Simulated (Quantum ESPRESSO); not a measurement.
**Band extrema and thermoelectric coefficients of Rb3TeBr (invented, antiperovskite type)**

How do electrons and holes move in Rb3TeBr (invented, antiperovskite type)? Find the band edges, their curvature and the transport coefficients against doping.

Calculated with Quantum ESPRESSO 7.5; DFT PBE, scalar-relativistic, plane waves, GBRV ultrasoft pseudopotentials.

### Step 1. Set-up

Symmetry: Pm-3m, No. 221, cubic system. Conventional cell: a = 7.460 Å, b = 7.460 Å, c = 7.460 Å, α = 90.00°, β = 90.00°, γ = 90.00°. Nearest to Te lie 6 Rb at 3.73 Å. Rb has 2 Te at 3.73 Å nearest. Farther neighbours and most contacts between anions are not listed.

### Step 2. A first look on a coarse mesh

A cheap first run: it tells metal from semiconductor and sets the mesh and the occupations of what follows.

Contents of probe.in:

```
 &control
    calculation='scf',
    prefix='x',
    outdir='./tmp',
    pseudo_dir='./pseudo',
    tprnfor=.true.,
    tstress=.true.,
    verbosity='high',
 /
 &system
    ibrav=0,
    nat=5,
    ntyp=3,
    ecutwfc=40.0,
    ecutrho=240.0,
    occupations='smearing',
    smearing='gaussian',
    degauss=0.01,
 /
 &electrons
    conv_thr=1.0d-07,
    mixing_beta=0.7,
    electron_maxstep=100,
 /
ATOMIC_SPECIES
 Br     79.9040  Br.upf
 Te    127.6000  Te.upf
 Rb     85.4678  Rb.upf
CELL_PARAMETERS angstrom
     7.460000000    0.000000000    0.000000000
     0.000000000    7.460000000    0.000000000
     0.000000000    0.000000000    7.460000000
ATOMIC_POSITIONS crystal
 Br     0.000000000   0.000000000   0.000000000
 Te     0.500000000   0.500000000   0.500000000
 Rb     0.500000000   0.500000000   0.000000000
 Rb     0.500000000   0.000000000   0.500000000
 Rb     0.000000000   0.500000000   0.500000000
K_POINTS automatic
 4 4 4 0 0 0
```

Command:

```sh
> OMP_NUM_THREADS=1 mpirun -n 4 pw.x -nk 4 -in probe.in > probe.out
```

Log:

```text
Program PWSCF v.7.5

     This program is part of the open-source Quantum ESPRESSO suite
     for quantum simulation of materials; please cite
         "P. Giannozzi et al., J. Phys.:Condens. Matter 21 395502 (2009);
         "P. Giannozzi et al., J. Phys.:Condens. Matter 29 465901 (2017);
         "P. Giannozzi et al., J. Chem. Phys. 152 154105 (2020);
     in publications or presentations arising from this work. More details at

     Message from routine setup:
     using ibrav=0 with symmetry is DISCOURAGED, use correct ibrav instead

     G-vector sticks info
     --------------------
     sticks:   dense  smooth     PW     G-vecs:    dense   smooth      PW
     Sum        3793    2537    717               175829    95769   14243

     Using Slab Decomposition

     bravais-lattice index     =            0
     lattice parameter (alat)  =      14.0974  a.u.
     unit-cell volume          =    2801.6449 (a.u.)^3
     number of atoms/cell      =            5
     number of atomic types    =            3
     number of electrons       =        40.00
     number of Kohn-Sham states=           24
     kinetic-energy cutoff     =      40.0000  Ry
     charge density cutoff     =     240.0000  Ry
     scf convergence threshold =      1.0E-07
     mixing beta               =       0.7000
     number of iterations used =            8  plain     mixing
     Exchange-correlation= SLA  PW   PBE  PBE
                           (   1   4   3   4   0   0   0)

     celldm(1)=  14.097357  celldm(2)=   0.000000  celldm(3)=   0.000000
     celldm(4)=   0.000000  celldm(5)=   0.000000  celldm(6)=   0.000000

     crystal axes: (cart. coord. in units of alat)
               a(1) = (   1.000000   0.000000   0.000000 )
               a(2) = (   0.000000   1.000000   0.000000 )
               a(3) = (   0.000000   0.000000   1.000000 )

     reciprocal axes: (cart. coord. in units 2 pi/alat)
               b(1) = (  1.000000  0.000000  0.000000 )
               b(2) = (  0.000000  1.000000  0.000000 )
               b(3) = (  0.000000  0.000000  1.000000 )

     PseudoPot. # 1 for Br read from file:
     ./pseudo/Br.upf
     Pseudo is Ultrasoft + core correction, Zval =  7.0
     Using radial grid of  879 points,  6 beta functions with:
                l(1) =   0
                l(2) =   0
                l(3) =   1
                l(4) =   1
                l(5) =   2
                l(6) =   2
     Q(r) pseudized with  8 coefficients,  rinner =    1.100   1.100   1.100
                                                       1.100   1.100

     PseudoPot. # 2 for Te read from file:
     ./pseudo/Te.upf
     Pseudo is Ultrasoft + core correction, Zval =  6.0
     Using radial grid of  891 points,  5 beta functions with:
                l(1) =   0
                l(2) =   0
                l(3) =   1
                l(4) =   1
                l(5) =   2
     Q(r) pseudized with  6 coefficients,  rinner =    1.800   1.800   1.800
                                                       1.800   1.800

     PseudoPot. # 3 for Rb read from file:
     ./pseudo/Rb.upf
     Pseudo is Ultrasoft + core correction, Zval =  9.0
     Using radial grid of  881 points,  6 beta functions with:
                l(1) =   0
                l(2) =   0
                l(3) =   1
                l(4) =   1
                l(5) =   2
                l(6) =   2
     Q(r) pseudized with  8 coefficients,  rinner =    1.900   1.900   1.900
                                                       1.900   1.900

     atomic species   valence    mass     pseudopotential
     Br                7.00    79.90400     Br( 1.00)
     Te                6.00   127.60000     Te( 1.00)
     Rb                9.00    85.46780     Rb( 1.00)

     48 Sym. Ops., with inversion, found

                                    s                        frac. trans.

      isym =  1     identity

 cryst.   s( 1) = (     1          0          0      )
                  (     0          1          0      )
                  (     0          0          1      )

 cart.    s( 1) = (  1.0000000  0.0000000  0.0000000 )
                  (  0.0000000  1.0000000  0.0000000 )
                  (  0.0000000  0.0000000  1.0000000 )

      isym =  2     180 deg rotation - cart. axis [0,0,1]

 cryst.   s( 2) = (    -1          0          0      )
                  (     0         -1          0      )
                  (     0          0          1      )

 cart.    s( 2) = ( -1.0000000  0.0000000  0.0000000 )
                  (  0.0000000 -1.0000000  0.0000000 )
                  (  0.0000000  0.0000000  1.0000000 )

      isym =  3     180 deg rotation - cart. axis [0,1,0]

 cryst.   s( 3) = (    -1          0          0      )
                  (     0          1          0      )
                  (     0          0         -1      )

 cart.    s( 3) = ( -1.0000000  0.0000000  0.0000000 )
                  (  0.0000000  1.0000000  0.0000000 )
                  (  0.0000000  0.0000000 -1.0000000 )

      isym =  4     180 deg rotation - cart. axis [1,0,0]

 cryst.   s( 4) = (     1          0          0      )
                  (     0         -1          0      )
                  (     0          0         -1      )

 cart.    s( 4) = (  1.0000000  0.0000000  0.0000000 )
                  (  0.0000000 -1.0000000  0.0000000 )
                  (  0.0000000  0.0000000 -1.0000000 )

      isym =  5     180 deg rotation - cart. axis [1,1,0]

 cryst.   s( 5) = (     0          1          0      )
[...]
cart.    s( 5) = (  0.0000000  1.0000000  0.0000000 )
[...]
isym =  6     180 deg rotation - cart. axis [1,-1,0]

 cryst.   s( 6) = (     0         -1          0      )
[...]
cart.    s( 6) = (  0.0000000 -1.0000000  0.0000000 )
[...]
isym =  7      90 deg rotation - cart. axis [0,0,-1]

 cryst.   s( 7) = (     0         -1          0      )
[...]
cart.    s( 7) = (  0.0000000  1.0000000  0.0000000 )
[...]
isym =  8      90 deg rotation - cart. axis [0,0,1]

 cryst.   s( 8) = (     0          1          0      )
[...]
cart.    s( 8) = (  0.0000000 -1.0000000  0.0000000 )
[...]
isym =  9     180 deg rotation - cart. axis [1,0,1]

 cryst.   s( 9) = (     0          0          1      )
[...]
cart.    s( 9) = (  0.0000000  0.0000000  1.0000000 )
[...]
isym = 10     180 deg rotation - cart. axis [-1,0,1]

[...]
-11.5799 -11.5792 -11.4212 -11.4102 -11.4102  -8.6314  -0.9706  -0.9421
    -0.9421  -0.4025  -0.1677  -0.1677   1.7291   3.1423   3.4459   3.9782

     occupation numbers
     1.0000   1.0000   1.0000   1.0000   1.0000   1.0000   1.0000   1.0000
     1.0000   1.0000   1.0000   1.0000   1.0000   1.0000   1.0000   1.0000
     1.0000   1.0000   1.0000   1.0000   0.0000   0.0000   0.0000   0.0000

          k = 0.0000 0.0000-0.5000 ( 12012 PWs)   bands (ev):

   -27.4507 -27.4500 -27.4494 -12.6848 -11.5847 -11.5830 -11.5830 -11.5817
   -11.5817 -11.5794 -11.4327 -11.4108 -11.4108  -8.5997  -0.9951  -0.9401
    -0.9401  -0.6130  -0.1859  -0.1859   2.2981   2.6016   4.0439   4.0550

     occupation numbers
     1.0000   1.0000   1.0000   1.0000   1.0000   1.0000   1.0000   1.0000
[...]
k = 0.0000 0.2500 0.2500 ( 11972 PWs)   bands (ev):

[...]
occupation numbers
[...]
k = 0.0000 0.2500-0.5000 ( 12008 PWs)   bands (ev):

[...]
occupation numbers
[...]
k = 0.0000-0.5000-0.5000 ( 11920 PWs)   bands (ev):

[...]
occupation numbers
[...]
k = 0.2500 0.2500 0.2500 ( 11983 PWs)   bands (ev):

[...]
occupation numbers
[...]
k = 0.2500 0.2500-0.5000 ( 11944 PWs)   bands (ev):

[...]
occupation numbers
[...]
k = 0.2500-0.5000-0.5000 ( 11960 PWs)   bands (ev):

[...]
occupation numbers
[...]
1.0000   1.0000   1.0000   1.0000   1.0000   1.0000   1.0000   1.0000
     1.0000   1.0000   1.0000   1.0000   0.0000   0.0000   0.0000   0.0000

          k =-0.5000-0.5000-0.5000 ( 11992 PWs)   bands (ev):

   -27.4500 -27.4500 -27.4500 -12.6845 -11.5969 -11.5969 -11.5969 -11.5670
   -11.5670 -11.5670 -11.5171 -11.3878 -11.3878  -8.4784  -0.9655  -0.9655
    -0.9655  -0.6447  -0.6447  -0.6447   3.6245   3.6245   3.6245   3.7287

     occupation numbers
     1.0000   1.0000   1.0000   1.0000   1.0000   1.0000   1.0000   1.0000
     1.0000   1.0000   1.0000   1.0000   1.0000   1.0000   1.0000   1.0000
     1.0000   1.0000   1.0000   1.0000   0.0000   0.0000   0.0000   0.0000

     the Fermi energy is     0.6024 ev

!    total energy              =    -233.18455755 Ry
     estimated scf accuracy    <          7.2E-09 Ry
     smearing contrib. (-TS)   =      -0.00000000 Ry
     internal energy E=F+TS    =    -233.18455755 Ry

     The total energy is F=E-TS. E is the sum of the following terms:
     one-electron contribution =    -102.41056659 Ry
     hartree contribution      =      57.67915825 Ry
     xc contribution           =     -79.75356268 Ry
     ewald contribution        =    -108.69958653 Ry

     convergence has been achieved in   9 iterations

     negative rho (up, down):  2.213E-01 0.000E+00

     Forces acting on atoms (cartesian axes, Ry/au):

     atom    1 type  1   force =     0.00000000    0.00000000    0.00000000
     atom    2 type  2   force =     0.00000000    0.00000000    0.00000000
     atom    3 type  3   force =     0.00000000    0.00000000    0.00000000
     atom    4 type  3   force =     0.00000000    0.00000000    0.00000000
     atom    5 type  3   force =     0.00000000    0.00000000    0.00000000
     The non-local contrib.  to forces
     atom    1 type  1   force =     0.00000000    0.00000000    0.00000000
     atom    2 type  2   force =     0.00000000    0.00000000    0.00000000
     atom    3 type  3   force =     0.00000000    0.00000000    0.00000000
     atom    4 type  3   force =     0.00000000    0.00000000    0.00000000
     atom    5 type  3   force =     0.00000000    0.00000000    0.00000000
     The ionic contribution  to forces
     atom    1 type  1   force =    -0.00000000   -0.00000000   -0.00000000
     atom    2 type  2   force =     0.00000000    0.00000000    0.00000000
     atom    3 type  3   force =     0.00000000    0.00000000   -0.00000000
     atom    4 type  3   force =     0.00000000   -0.00000000    0.00000000
     atom    5 type  3   force =    -0.00000000    0.00000000    0.00000000
     The local contribution  to forces
     atom    1 type  1   force =    -0.00000000   -0.00000000    0.00000000
[...]
The core correction contribution to forces
[...]
The Hubbard contrib.    to forces
[...]
atom    3 type  3   force =     0.00000000    0.00000000    0.00000000
     atom    4 type  3   force =     0.00000000    0.00000000    0.00000000
     atom    5 type  3   force =     0.00000000    0.00000000    0.00000000
     The SCF correction term to forces
     atom    1 type  1   force =    -0.00000000    0.00000000    0.00000000
     atom    2 type  2   force =    -0.00000000   -0.00000000    0.00000000
     atom    3 type  3   force =    -0.00000000    0.00000000    0.00000000
     atom    4 type  3   force =    -0.00000000   -0.00000000   -0.00000000
     atom    5 type  3   force =    -0.00000000    0.00000000    0.00000000

     Total force =     0.000000     Total SCF correction =     0.000000

     Computing stress (Cartesian axis) and pressure

     negative rho (up, down):  2.213E-01 0.000E+00
          total   stress  (Ry/bohr**3)                   (kbar)     P=      -10.25
  -0.00006969   0.00000000   0.00000000          -10.25        0.00        0.00
   0.00000000  -0.00006969   0.00000000            0.00      -10.25        0.00
   0.00000000   0.00000000  -0.00006969            0.00        0.00      -10.25

     kinetic stress (kbar)   2227.02      0.00      0.00
                                0.00   2227.02      0.00
                                0.00      0.00   2227.02

     local   stress (kbar)  -1353.83      0.00     -0.00
                                0.00  -1353.83     -0.00
                               -0.00     -0.00  -1353.83

     nonloc. stress (kbar)    778.00      0.00      0.00
                                0.00    778.00      0.00
                                0.00      0.00    778.00

     hartree stress (kbar)   1009.51      0.00     -0.00
                                0.00   1009.51      0.00
                               -0.00      0.00   1009.51

     exc-cor stress (kbar)   1822.15      0.00      0.00
                                0.00   1822.15     -0.00
                                0.00     -0.00   1822.15

     corecor stress (kbar)  -2590.62     -0.00      0.00
                               -0.00  -2590.62      0.00
                                0.00      0.00  -2590.62

     ewald   stress (kbar)  -1902.48      0.00      0.00
                                0.00  -1902.48      0.00
                                0.00      0.00  -1902.48

     hubbard stress (kbar)      0.00      0.00      0.00
                                0.00      0.00      0.00
                                0.00      0.00      0.00

     DFT-D   stress (kbar)      0.00      0.00      0.00
[...]
XDM     stress (kbar)      0.00      0.00      0.00
[...]
dft-nl  stress (kbar)      0.00      0.00      0.00
                                0.00      0.00      0.00
                                0.00      0.00      0.00

     TS-vdW  stress (kbar)      0.00      0.00      0.00
                                0.00      0.00      0.00
                                0.00      0.00      0.00

     MDB     stress (kbar)      0.00      0.00      0.00
                                0.00      0.00      0.00
                                0.00      0.00      0.00

     3D-RISM stress (kbar)      0.00      0.00      0.00
                                0.00      0.00      0.00
                                0.00      0.00      0.00

     Writing all to output data dir ./tmp/x.save/ :
     XML data file, charge density, pseudopotentials, collected wavefunctions

   JOB DONE.
```

Wall time 24 s (4 MPI ranks of Intel Xeon Platinum 8488C (Sapphire Rapids), shared host); peak memory 0.3 GiB.

This step gave:

```
free energy                  : -3172.6375 eV
energy per atom              : -634.5275 eV
volume per atom              : 83.03 Å³
pressure                     : -1.025 GPa
gap on the ground-state mesh : 1.558 eV
```

The cell starts stretched (-1.0 GPa), and the mesh shows a gap of 1.56 eV.

(Part 1 of 5 ends here.)

[Launcher and loader lines and one remark on files are left out of these logs.]

[Logs are printed without paths, hosts, clocks, repeated set-up lines and the standing remarks that a program may print on its own settings, such as how far it seeks lower states.]

[Hosts, paths, dates, database ids (printed as entryN), source tags and the programs' standing remarks are cut or masked in the printed files.]
